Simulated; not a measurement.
# Calculated records

## Structural relaxation of random alloy of the zinc-blende InAs-InSb line, x = 0.875 (64 atoms)

The cell holds 64 atoms: 32 In, 28 Sb and 4 As. Its edges and angles: a = 13.162 Å, b = 13.168 Å, c = 13.163 Å, α = 90.0°, β = 90.0°, γ = 90.0°. It derives from InAs (zinc-blende InAs-InSb) and InSb, repeated 2×2×2. zinc-blende InAs-InSb: 64 atoms, 28 of 32 As sites given to Sb at random, cell and internal coordinates interpolated linearly between the end members (Vegard's rule), displaced by a Gaussian of 0.02 Å. Lattice constants are starting values near those of PBE; then relaxed.

| Item | Value |
| --- | --- |
| method | Kohn-Sham DFT, PBE, PAW (set soft_2), plane waves (and 2 further levels or steps) |
| program | unnamed code |
| settings of one run | cutoff 420 eV, 2×2×2 k-mesh, Fermi-Dirac occupations, smearing width 0.1 eV, threads 6, repeats 1×1×1, PAW set soft 2 |
| cost | 5 runs, 64 s in all on 1 × NVIDIA H100 80GB HBM3 with 6 threads of AMD EPYC 7R13 (Zen 3), shared host (the runs of this entry) |
| notes | Levels near the Fermi energy are neither full nor empty under the smearing, so no gap is quoted. The host structure and its lattice constant were typed by rule, without a check against the phase diagram. Spin–orbit coupling is left out, which matters for the levels of the heavy elements. |
| energy change in the relaxation | -15.66 meV/atom |
| r.m.s. displacement | 0.083 Å |
| largest displacement | 0.181 Å |
| free energy per atom | -5939.5290 eV/atom |
| density | 5.374 g/cm³ |
| pressure | -0.02143 GPa |
| r.m.s. force component | 0.00845 eV/Å |
| wall time of the 5 DFT runs | 64 s |

Relaxation lowers the energy by 15.7 meV/atom and moves atoms by 0.083 Å r.m.s.; the r.m.s. force component goes from 0.25 to 0.0084 eV/Å. Displacements are taken in the final cell, so they leave out its strain. By the final cutoffs no bond was broken or made. The cell grew by 0.3 % in volume.

[Hosts, paths, dates, database ids (printed as entryN), source tags and the programs' standing remarks are cut or masked in the printed files.]
